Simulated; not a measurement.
# blue phosphorene on NbC(111): work function and capacitance, part 2 of 5

How does blue phosphorene on NbC(111) act as a gate dielectric or work-function layer?

Plane-wave DFT, PBE-D3(BJ), built-in PAW.

So far, work function, upper face (eV): step 2 (the bare metal) 4.32.

**3. Film on the metal, relaxed, 9 atoms, units 1**

System of this step: 1 unit of blue phosphorene on NbC(111). The cell holds 9 atoms: 4 Nb, 3 C and 2 P. Cell: a = 3.280 Å, b = 3.280 Å, c = 29.856 Å, α = 90.0°, β = 90.0°, γ = 120.0°. Regions: metal, 7 atoms (4 Nb and 3 C); film, 2 atoms (2 P). Vacuum lies along c.

The structure is relaxed first, because levels and dipoles at a surface follow the positions of the outer atoms.

Contents of input.yaml:

```yaml
crystal:
  lattice:
    - [3.28, 0.0, 0.0]
    - [-1.64, 2.8405633244, 0.0]
    - [0.0, 0.0, 29.8562825144]
  atoms:
    - { symbol: Nb, position: [0.66666667, 0.33333333, 0.3014440929] }
    - { symbol: C, position: [0.0, 0.0, 0.3434022219] }
    - { symbol: Nb, position: [0.33333333, 0.66666667, 0.3853603508] }
    - { symbol: C, position: [0.66666667, 0.33333333, 0.4273184798] }
    - { symbol: Nb, position: [0.0, 0.0, 0.4692766088] }
    - { symbol: C, position: [0.33333333, 0.66666667, 0.5112347378] }
    - { symbol: Nb, position: [0.66666667, 0.33333333, 0.5531928667] }
    - { symbol: P, position: [0.66666667, 0.33333333, 0.6570236099] }
    - { symbol: P, position: [0.33333333, 0.66666667, 0.6985559071] }
kpoints:
  mp_grid: { grid: [12, 12, 1] }
hamiltonian:
  xc: pbe
  dispersion: d3bj
scf:
  occupations: { method: fermi_dirac, width: 0.1 }
  convergence: { dr2_threshold: 1.0e-09 }
efield:
  axis: 3
  dipole_correction: true
  ramp_position: 0.97
  ramp_width: 0.06
relax:
  f_tol: 0.01
  max_steps: 90
  constraints: [{ sites: [0, 1, 2] }]
output:
  write_potential: true
  write_density: true
  volumetric_format: npy
```

Launch:

```console
$ dft run input.yaml --threads 4 --pin off --max-ram 6144MiB --backend cpu --events-out ev --progress --plain --runs-dir out
```

Numbers of over 12 decimals in the logs are rounded to 6 here.

Log:

```text
[...]
Crystal: 9 atoms, lattice volume = 278.172 Å³
Basis set: ecut = 420 eV, 5547 PW (Γ), exchange–correlation on 48×48×400 points (8 copies of the dense FFT grid, shifted against one another)
Bands: 46, of which v1, the nominal top of the filled ones, is band 37 counted from 1 (36 counted from 0)
Symmetry: 6 space group operations
[...]
k-points: 19 of 144 (time reversal used)
[...]
SCF iter   1: F=—  HF=-20478.333338 eV  |F-HF|=—  |Δ(HF+E_count)|=         —  Δρ=5.16e-3  dr2=6.57e-1  ethr=1.77e-3  p=-0.002 e·Å  D=-1.12e-3 V/Å  ΔV_dip=0.03 eV  dr2_dipole=2.32e-3  V_vac-E_F(+/−)=4.72/4.68 eV  ⟨swp⟩=8.0  Hψ=4199  notcnv=0
[...]
SCF iter  14: F=-20478.284989 eV  HF=-20478.284989 eV  |F-HF|=8.91e-10  |Δ(HF+E_count)|=   4.53e-9  Δρ=2.22e-7  dr2=1.45e-10  ethr=1.35e-12  p=0.002 e·Å  D=1.29e-3 V/Å  ΔV_dip=-0.04 eV  dr2_dipole=4.48e-12  V_vac-E_F(+/−)=4.39/4.43 eV  ⟨swp⟩=9.4  Hψ=5468  notcnv=0
SCF 1 converged in 14 iterations: F = -20478.284989 eV  dr2 = 1.45e-10
[...]
relax step   1: F+E_penalty+E_count = -20478.28498887 eV  Δ(F+E_penalty+E_count) = +0.000e0 eV  max|allowed force component| = 1.492e0 eV/Å  Δτ_max = 0.0000 Å  (14 SCF iters, accepted)
[...]
SCF iter  12: F=-20478.759217 eV  HF=-20478.759217 eV  |F-HF|=3.20e-10  |Δ(HF+E_count)|=   2.24e-9  Δρ=2.19e-7  dr2=7.27e-10  ethr=1.35e-12  p=-0.003 e·Å  D=-2.00e-3 V/Å  ΔV_dip=0.06 eV  dr2_dipole=1.34e-10  V_vac-E_F(+/−)=4.48/4.42 eV  ⟨swp⟩=9.3  Hψ=5381  notcnv=0
SCF 2 converged in 12 iterations: F = -20478.759217 eV  dr2 = 7.27e-10
relax step   2: F+E_penalty+E_count = -20478.75921708 eV  Δ(F+E_penalty+E_count) = -4.742e-1 eV  max|allowed force component| = 8.813e-1 eV/Å  Δτ_max = 0.1948 Å  (12 SCF iters, accepted)
[...]
SCF iter  11: F=-20479.011327 eV  HF=-20479.011327 eV  |F-HF|=2.84e-10  |Δ(HF+E_count)|=   2.15e-9  Δρ=2.32e-7  dr2=6.62e-10  ethr=1.35e-12  p=-0.015 e·Å  D=-9.77e-3 V/Å  ΔV_dip=0.29 eV  dr2_dipole=1.09e-10  V_vac-E_F(+/−)=4.71/4.42 eV  ⟨swp⟩=9.1  Hψ=5435  notcnv=0
SCF 3 converged in 11 iterations: F = -20479.011327 eV  dr2 = 6.62e-10
relax step   3: F+E_penalty+E_count = -20479.01132697 eV  Δ(F+E_penalty+E_count) = -2.521e-1 eV  max|allowed force component| = 5.138e-1 eV/Å  Δτ_max = 0.1961 Å  (11 SCF iters, accepted)
[...]
relax step   4: F+E_penalty+E_count = -20479.12384780 eV  Δ(F+E_penalty+E_count) = -1.125e-1 eV  max|allowed force component| = 2.175e-1 eV/Å  Δτ_max = 0.1971 Å  (12 SCF iters, accepted)
[...]
relax step   5: F+E_penalty+E_count = -20479.14883817 eV  Δ(F+E_penalty+E_count) = -2.499e-2 eV  max|allowed force component| = 4.648e-2 eV/Å  Δτ_max = 0.1092 Å  (11 SCF iters, accepted)
[...]
relax step   6: F+E_penalty+E_count = -20479.14903570 eV  Δ(F+E_penalty+E_count) = -1.975e-4 eV  max|allowed force component| = 6.403e-2 eV/Å  Δτ_max = 0.0273 Å  (10 SCF iters, accepted)
SCF iter   1: F=—  HF=-20479.149658 eV  |F-HF|=—  |Δ(HF+E_count)|=         —  Δρ=4.12e-4  dr2=1.15e-3  ethr=8.06e-6  p=-0.018 e·Å  D=-1.14e-2 V/Å  ΔV_dip=0.34 eV  dr2_dipole=3.56e-4  V_vac-E_F(+/−)=4.78/4.44 eV  ⟨swp⟩=3.0  Hψ=1868  notcnv=0
[...]
SCF iter   9: F=-20479.149294 eV  HF=-20479.149294 eV  |F-HF|=2.87e-10  |Δ(HF+E_count)|=  1.35e-10  Δρ=1.41e-7  dr2=2.29e-10  ethr=1.35e-12  p=-0.017 e·Å  D=-1.12e-2 V/Å  ΔV_dip=0.34 eV  dr2_dipole=4.69e-11  V_vac-E_F(+/−)=4.78/4.44 eV  ⟨swp⟩=6.1  Hψ=5272  notcnv=0
SCF 7 converged in 9 iterations: F = -20479.149294 eV  dr2 = 2.29e-10
relax step   7: F+E_penalty+E_count = -20479.14929404 eV  Δ(F+E_penalty+E_count) = -2.583e-4 eV  max|allowed force component| = 1.564e-3 eV/Å  Δτ_max = 0.0101 Å  (9 SCF iters, accepted)
NSCF: frozen V_eff on 19 k-points
[...]
SCF converged after 9 iterations
Free energy (F): -20479.149294 eV
[...]
Internal energy: -20479.031816 eV  (E = F + TS)
E sigma→0 (E₀):  -20479.090555 eV
Entropy (-TS):   -0.117478 eV (-13.053 meV/atom)
Fermi energy:    4.213447 eV
Dipole field:    D = -0.011215 V/Å  (p = -0.017241 e·Å, saw-weighted, corrected)
Work function:   Φ+ = 4.7758 eV   Φ− = 4.4409 eV
[...]
--- Forces (eV/Å), atoms counted from 1 ---
  atom   1  Nb     0.00000000    -0.00000000     1.98580719
  atom   2  C      0.00000000     0.00000000    -1.42545460
  atom   3  Nb     0.00000000     0.00000000    -0.56037289
  atom   4  C      0.00000000    -0.00000000    -0.00111505
  atom   5  Nb     0.00000000    -0.00000000    -0.00067708
  atom   6  C      0.00000000    -0.00000000     0.00103643
  atom   7  Nb    -0.00000000     0.00000000     0.00052919
  atom   8  P      0.00000000     0.00000000     0.00156386
  atom   9  P      0.00000000    -0.00000000    -0.00130714
  max |Σ_I F_I| component: 9.91e-6 eV/Å
--- Band table (eV; the first three rows and the last of 19) ---
  k-point 0: bands = [... 33 lower, 3.2058, 3.2058, 3.5992, 3.8636, 4.2466, 4.2466, 4.9385, 4.9385, ... 5 higher]
  k-point 1: bands = [... 33 lower, 3.0402, 3.3933, 3.5343, 3.9692, 4.1639, 4.2829, 4.6607, 5.0535, ... 5 higher]
  k-point 2: bands = [... 33 lower, 2.5172, 3.4526, 3.7397, 3.8547, 4.0517, 4.5101, 4.6754, 5.1952, ... 5 higher]
  k-point 18: bands = [... 33 lower, 2.8899, 3.5468, 3.8386, 3.8659, 4.7665, 4.9721, 5.4671, 5.6978, ... 5 higher]
--- Relaxed structure (7 steps of the walk, 7 accepted, 0 SCFs on fresh bases) ---
  F+E_penalty+E_count = -20479.14929404 eV   max|allowed force component| = 1.564e-3 eV/Å
  atoms:
    - { symbol: Nb, position: [0.666667, 0.333333, 0.3014440929] }
    - { symbol: C, position: [-3.540834784316654e-17, 1.233581142493413e-17, 0.3434022219] }
    - { symbol: Nb, position: [0.333333, 0.666667, 0.3853603508] }
    - { symbol: C, position: [0.666667, 0.333333, 0.427875] }
    - { symbol: Nb, position: [-3.5408347843165914e-17, 1.2335811424935401e-17, 0.470677] }
    - { symbol: C, position: [0.333333, 0.666667, 0.513931] }
    - { symbol: Nb, position: [0.666667, 0.333333, 0.550169] }
    - { symbol: P, position: [0.666667, 0.333333, 0.634070] }
    - { symbol: P, position: [0.333333, 0.666667, 0.675676] }
```

Run time: 82 s. Hardware: 4 threads of Arm Neoverse N1, shared host; peak memory 0.75 GiB.

Step by step:

```
step  energy less that of the first step (eV)  largest force component (eV/Å)
   1                                   0.0000                          1.4919
   2                                  -0.4742                          0.8813
   3                                  -0.7263                          0.5138
   4                                  -0.8389                          0.2175
   5                                  -0.8638                          0.0465
   6                                  -0.8640                          0.0640
   7                                  -0.8643                          0.0016
```

The run keeps the 6 symmetry operations that it works with, so distortions that break them were not tested.

The atoms that moved most (Å):

```
atom     dx     dy      dz  length
  P8  0.000  0.000  -0.685   0.685
  P9  0.000  0.000  -0.683   0.683
 Nb7  0.000  0.000  -0.090   0.090
  C6  0.000  0.000   0.081   0.081
 Nb5  0.000  0.000   0.042   0.042
  C4  0.000  0.000   0.017   0.017
```

Numbers from this step:

```
energy at zero smearing        : -20479.0906 eV
work function, upper face      : 4.776 eV
work function, lower face      : 4.441 eV
dipole along the normal        : -0.01724 e·Å
step between the vacuum levels : 0.3349 eV
```

Running mean over 2.505 and then 4.44 Å of the planar mean; the ramp of the sawtooth is left out. Electron's electrostatic potential energy less the Fermi level against z:

```
z (Å)  electron's electrostatic potential energy less the Fermi level (eV)
    4                                                                 4.41
    5                                                                 4.15
    6                                                                 2.66
    7                                                               -0.260
    8                                                                -3.80
    9                                                                -7.34
   10                                                                -10.2
   11                                                                -11.4
   12                                                                -11.7
   13                                                                -11.8
   14                                                                -11.9
   15                                                                -11.4
   16                                                                -10.2
   17                                                                -9.10
   18                                                                -8.43
   19                                                                -7.00
   20                                                                -4.95
   21                                                                -2.57
   22                                                                0.627
   23                                                                 3.32
   24                                                                 4.58
   25                                                                 4.76
   26                                                                 4.77
```

The relaxation took 7 steps and lowered the energy by 0.86 eV; the largest force on the free atoms ends at 0.0016 eV/Å.

The work function is now 4.78 eV, +0.46 eV from the bare metal.

**4. Single point, 9 atoms, units 1, field 0.1 V/Å**

A sawtooth potential applies the field, turning back in the middle of the vacuum. With the dipole correction the typed value is the field outside the slab. The induced dipole is small, so the SCF threshold is tight.

Contents of input.yaml:

```yaml
crystal:
  lattice:
    - [3.28, 0.0, 0.0]
    - [-1.64, 2.8405633244, 0.0]
    - [0.0, 0.0, 29.8562825144]
  atoms:
    - { symbol: Nb, position: [0.6666666667, 0.3333333333, 0.3014440929] }
    - { symbol: C, position: [0.0, 0.0, 0.3434022219] }
    - { symbol: Nb, position: [0.3333333333, 0.6666666667, 0.3853603508] }
    - { symbol: C, position: [0.6666666667, 0.3333333333, 0.4278748107] }
    - { symbol: Nb, position: [0.0, 0.0, 0.4706770978] }
    - { symbol: C, position: [0.3333333333, 0.6666666667, 0.5139311256] }
    - { symbol: Nb, position: [0.6666666667, 0.3333333333, 0.5501689968] }
    - { symbol: P, position: [0.6666666667, 0.3333333333, 0.6340700566] }
    - { symbol: P, position: [0.3333333333, 0.6666666667, 0.6756758421] }
kpoints:
  mp_grid: { grid: [12, 12, 1] }
hamiltonian:
  xc: pbe
  dispersion: d3bj
scf:
  occupations: { method: fermi_dirac, width: 0.1 }
  convergence: { dr2_threshold: 1.0e-10 }
efield:
  axis: 3
  dipole_correction: true
  ramp_position: 0.97
  ramp_width: 0.06
  amplitude: 0.1
output:
  write_potential: true
  write_density: true
  volumetric_format: npy
```

Log:

```text
[...]
Crystal: 9 atoms, lattice volume = 278.172 Å³
Basis set: ecut = 420 eV, 5547 PW (Γ)
Bands: 46, of which v1, the nominal top of the filled ones, is band 37 counted from 1 (36 counted from 0)
Symmetry: 6 space group operations
[...]
k-points: 19 of 144 (time reversal used)
[...]
SCF iter   1: F=—  HF=-20492.441823 eV  |F-HF|=—  |Δ(HF+E_count)|=         —  Δρ=1.06e-1  dr2=9.22e1  ethr=3.10e-3  p=0.072 e·Å  D=4.72e-2 V/Å  ΔV_dip=-1.41 eV  dr2_dipole=5.30e0  V_vac-E_F(+/−)=6.64/5.30 eV  ⟨swp⟩=9.7  Hψ=4746  notcnv=0
[...]
SCF iter  16: F=-20479.151272 eV  HF=-20479.151272 eV  |F-HF|=9.09e-11  |Δ(HF+E_count)|=  1.71e-10  Δρ=4.51e-8  dr2=1.38e-11  ethr=1.00e-12  p=0.057 e·Å  D=3.73e-2 V/Å  ΔV_dip=-1.11 eV  dr2_dipole=4.03e-12  V_vac-E_F(+/−)=5.48/3.85 eV  ⟨swp⟩=10.2  Hψ=2740  notcnv=0
SCF 1 converged in 16 iterations: F = -20479.151272 eV  dr2 = 1.38e-11
[...]
SCF converged after 16 iterations
Free energy (F): -20479.151272 eV
[...]
Internal energy: -20479.033530 eV  (E = F + TS)
E sigma→0 (E₀):  -20479.092401 eV
Entropy (-TS):   -0.117742 eV (-13.082 meV/atom)
Fermi energy:    4.165956 eV
Dipole field:    D = 0.037273 V/Å  (p = 0.057300 e·Å, saw-weighted, corrected)
Work function:   not extracted (applied field tilts the vacuum); planar V_es + V_field profile in the machine report
[...]
--- Band table (eV; the first three rows and the last of 19) ---
  k-point 0: bands = [... 33 lower, 3.1592, 3.1592, 3.5478, 3.8005, 4.2003, 4.2003, 4.8919, 4.8919, ... 5 higher]
  k-point 1: bands = [... 33 lower, 2.9935, 3.3468, 3.4811, 3.9130, 4.1159, 4.2365, 4.6120, 5.0070, ... 5 higher]
  k-point 2: bands = [... 33 lower, 2.4708, 3.4012, 3.6926, 3.8083, 4.0041, 4.4638, 4.6194, 5.1489, ... 5 higher]
  k-point 18: bands = [... 33 lower, 2.8479, 3.4995, 3.7969, 3.8184, 4.7275, 4.9262, 5.4200, 5.6503, ... 5 higher]
```

Run time: 21 s. Hardware: 4 threads; peak memory 0.75 GiB.

Reading the cycles: dr2 is the Hartree energy of the density residual (eV), the measure of convergence; HF is the Harris–Foulkes estimate of the energy, which meets the free energy F at convergence.

This step gave:

```yaml
energy_at_zero_smearing: -20479.0924 eV
dipole_along_the_normal: 0.05730 e·Å
```

The dipole is 0.0573 e·Å.

**5. Single point, 9 atoms, units 1, field -0.1 V/Å**

Changes to input.yaml since step 4:

```diff
@@ -28,3 +28,3 @@
   ramp_width: 0.06
-  amplitude: 0.1
+  amplitude: -0.1
 output:
```

Log:

```text
[...]
Crystal: 9 atoms, lattice volume = 278.172 Å³
Basis set: ecut = 420 eV, 5547 PW (Γ)
Bands: 46, of which v1, the nominal top of the filled ones, is band 37 counted from 1 (36 counted from 0)
Symmetry: 6 space group operations
[...]
k-points: 19 of 144 (time reversal used)
[...]
SCF iter   1: F=—  HF=-20492.480696 eV  |F-HF|=—  |Δ(HF+E_count)|=         —  Δρ=1.06e-1  dr2=9.31e1  ethr=3.10e-3  p=-0.072 e·Å  D=-4.72e-2 V/Å  ΔV_dip=1.41 eV  dr2_dipole=5.46e0  V_vac-E_F(+/−)=5.25/6.51 eV  ⟨swp⟩=9.6  Hψ=4725  notcnv=0
[...]
SCF iter  16: F=-20479.154720 eV  HF=-20479.154720 eV  |F-HF|=5.46e-11  |Δ(HF+E_count)|=  9.09e-11  Δρ=4.57e-8  dr2=1.13e-11  ethr=1.00e-12  p=-0.092 e·Å  D=-5.97e-2 V/Å  ΔV_dip=1.78 eV  dr2_dipole=2.75e-14  V_vac-E_F(+/−)=4.08/4.97 eV  ⟨swp⟩=2.8  Hψ=1654  notcnv=0
SCF 1 converged in 16 iterations: F = -20479.154720 eV  dr2 = 1.13e-11
[...]
SCF converged after 16 iterations
Free energy (F): -20479.154720 eV
[...]
Internal energy: -20479.037469 eV  (E = F + TS)
E sigma→0 (E₀):  -20479.096094 eV
Entropy (-TS):   -0.117250 eV (-13.028 meV/atom)
Fermi energy:    4.259955 eV
Dipole field:    D = -0.059661 V/Å  (p = -0.091715 e·Å, saw-weighted, corrected)
Work function:   not extracted (applied field tilts the vacuum); planar V_es + V_field profile in the machine report
[...]
--- Band table (eV; the first three rows and the last of 19) ---
  k-point 0: bands = [... 33 lower, 3.2513, 3.2513, 3.6490, 3.9261, 4.2919, 4.2919, 4.9841, 4.9841, ... 5 higher]
  k-point 1: bands = [... 33 lower, 3.0858, 3.4387, 3.5861, 4.0244, 4.2110, 4.3282, 4.7085, 5.0989, ... 5 higher]
  k-point 2: bands = [... 33 lower, 2.5626, 3.5027, 3.7858, 3.9000, 4.0982, 4.5555, 4.7305, 5.2405, ... 5 higher]
  k-point 18: bands = [... 33 lower, 2.9308, 3.5931, 3.8794, 3.9124, 4.8044, 5.0170, 5.5132, 5.7443, ... 5 higher]
```

Run time: 21 s. Hardware: 4 threads; peak memory 0.76 GiB.

Numbers from this step:

```yaml
energy_at_zero_smearing: -20479.0961 eV
dipole_along_the_normal: -0.09171 e·Å
```

The dipole is -0.0917 e·Å.

**6. Response with the atoms held, 9 atoms, units 1**

This step: plane-wave DFT, PBE-D3(BJ), built-in PAW; a film on a metal in a field, atoms held.

The two fields give this film's response with the atoms held: the electronic part.

This step gave:

```yaml
equivalent_conductor_thickness_p_eps_0ae: 14.47 Å
distance_between_the_outer_atoms: 11.17 Å
vacuum_equivalent_thickness: -1.119 Å
film_thickness: 3.747 Å
```

Local field over the applied field, running mean. From the potentials at -0.1 and 0.1 V/Å; running mean over 2.505 and then 4.44 Å. Table of local field over applied field by z:

```
z (Å)  local field over applied field
    5                           0.868
    6                           0.690
    7                           0.465
    8                           0.252
    9                          0.0871
   10                         0.00710
   11                        -0.00415
   12                         0.00351
   13                         0.00498
   14                         0.00572
   15                         0.00750
   16                          0.0125
   17                          0.0177
   18                          0.0318
   19                          0.0924
   20                           0.227
   21                           0.422
   22                           0.634
   23                           0.823
   24                           0.943
   25                           0.987
```

Electrons, planar mean, per unit field. Induced electron density against z:

z (Å), induced electron density (e/Å³ per V/Å) and a bar from the least value:
```
      4.5    0.00009 ##############
      5.0    0.00021 ###############
      5.5    0.00045 ################
      6.0    0.00096 ##################
      6.5    0.00187 ######################
      7.0    0.00307 ###########################
      7.5    0.00373 ##############################
      8.0    0.00236 ########################
      8.5   -0.00132 ########
      9.0   -0.00031 #############
      9.5   -0.00027 #############
     10.0    0.00004 ##############
     10.5    0.00002 ##############
     11.0    0.00002 ##############
     11.5   -0.00007 ##############
     12.0    0.00002 ##############
     12.5   -0.00001 ##############
     13.0    0.00004 ##############
     13.5   -0.00007 ##############
     14.0    0.00020 ###############
     14.5   -0.00017 #############
     15.0   -0.00007 ##############
     15.5    0.00001 ##############
     16.0   -0.00009 ##############
     16.5    0.00038 ################
     17.0   -0.00037 ############
     17.5   -0.00007 ##############
     18.0   -0.00025 #############
     18.5   -0.00025 #############
     19.0    0.00095 ##################
     19.5   -0.00019 #############
     20.0   -0.00106 #########
     20.5   -0.00070 ###########
     21.0   -0.00300 #
     21.5   -0.00328 
     22.0   -0.00183 ######
     22.5   -0.00078 ###########
     23.0   -0.00029 #############
     23.5   -0.00010 ##############
     24.0   -0.00003 ##############
     24.5   -0.00001 ##############
     25.0    0.00000 ##############
```

By hand: between -0.1 and 0.1 V/Å the dipole changes by 0.1490 e·Å, a slope of 0.7451 e·Å²/V. A perfect conductor of thickness t has p = ε₀AEt, so t = 180.95 × 0.7451 / 9.317 = 14.47 Å (e/ε₀ = 180.95 V·Å, A in Å²).

From the metal's top layer to the film's top atom it is 3.7 Å, gap included. Seen from far outside, the potential is that of a bare conductor whose surface lies 1.12 Å over the top atom: the vacuum-equivalent thickness, -1.12 Å.

[end of part 2 of 5]

[Logs are printed without paths, hosts, clocks, repeated set-up lines and the standing remarks that a program may print on its own settings, such as how far it seeks lower states.]

[Hosts, paths, dates, database ids (printed as entryN), source tags and the programs' standing remarks are cut or masked in the printed files.]

[Maps of the electrostatic potential energy from the program leave out the sawtooth potential of an applied field or a dipole correction, so their vacuum need not be flat; planar profiles and work functions include it.]
